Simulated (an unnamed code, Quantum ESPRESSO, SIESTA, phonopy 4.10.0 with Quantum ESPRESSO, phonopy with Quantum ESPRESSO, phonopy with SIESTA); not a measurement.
# LiSc: vibrational entropy S against temperature, fitted and tested on a withheld row

System: LiSc, 1 Li and 1 Sc in the cell, space group Pm-3m. Cell as run: a = 3.488, b = 3.488, c = 3.488 Å, angles 90.0, 90.0, 90.0°, 2 atoms.

Method: DFT PBE, plane waves, GBRV ultrasoft pseudopotentials (phonopy 4.10.0 with Quantum ESPRESSO 7.5). Settings shared by all rows: X PBE, P GBRV ultrasoft, cutoff 45 Ry, smearing width 0.00735 Ry, 5×5×5 k-mesh, own relaxed cell on, 2×2×2 supercell, displacement 0.02 Å, n displaced cells 2. These are harmonic frequencies at zero temperature: anharmonic shifts and linewidths and thermal expansion are left out. The q mesh stands for a supercell only 7.0 Å across, so branches between the solved wavevectors are rough.

Harmonic thermodynamic functions per atom, summed by phonopy over a mesh off the zone centre; melting is ignored.

Computed values, one withheld:

```tsv
temperature (K)	vibrational entropy S (J/mol-atom/K)
0	0.00
50	2.78
100	9.14
200	20.57
300	29.19
400	35.80
500	41.09
600	45.49
700	?
800	52.51
900	55.41
1000	58.01
```

**Question.** What vibrational entropy S should the row at temperature = 700 K hold? Fit a suitable law to the other rows.

**Law.** At high temperature the harmonic entropy is S = 3R [ln(T/θ₀) + 1] + b/T², with kθ₀ the geometric mean of ħω, so S − 3R ln T is a straight line in 1/T² (3R = 24.943 J/(mol K), T in K). Only rows from 300 K up are used. In symbols, S − 3R ln T = c0 + c1 (10⁴/T²), with vibrational entropy S in J/mol-atom/K.

**Fit.** Least squares on 7 rows: the means are 0.0399084 for 10⁴/T² and -113.93 for S − 3R ln T; the sums about the means are Sxx = 0.00797109 and Sxy = 0.09579. So c1 = Sxy/Sxx = 12.0172 and c0 = -113.93 − c1 × 0.0399084 = -114.409.

```tsv
temperature (K)	10⁴/T²	S − 3R ln T	computed	fit	computed − fit
300	0.11111	-113.0817	29.19	29.198	-0.008
400	0.0625	-113.6475	35.80	35.790	0.010
500	0.04	-113.9235	41.09	41.085	0.005
600	0.027778	-114.0712	45.49	45.486	0.004
800	0.015625	-114.2269	52.51	52.516	-0.006
900	0.012346	-114.2649	55.41	55.414	-0.004
1000	0.01	-114.2929	58.01	58.014	-0.004
```

The intercept is 3R (1 − ln θ₀), so θ₀ = exp(1 − c0/3R) = 267 K, or 185 cm⁻¹.

**Prediction.** At temperature = 700 K, 10⁴/T² = 0.020408, the fit gives S − 3R ln T = -114.1638, so the law predicts 49.242 J/mol-atom/K. The computed value is 49.24 J/mol-atom/K, within one unit of its last digit of the prediction. The row lies between fitted rows, so this is an interpolation.

Run time: 7.6 min on 4 threads of Arm Neoverse V2, shared host (Quantum ESPRESSO, forces on displaced supercells, PBE, LiSc, 2 atoms in the unit cell, k-mesh 5×5×5, supercell 2×2×2).

[Host names and launcher messages were left out of these logs when they were recorded.]

[Logs are printed without paths, hosts, clocks, repeated set-up lines and the standing remarks that a program may print on its own settings, such as how far it seeks lower states.]

[Hosts, paths, dates, database ids (printed as entryN), source tags and the programs' standing remarks are cut or masked in the printed files.]
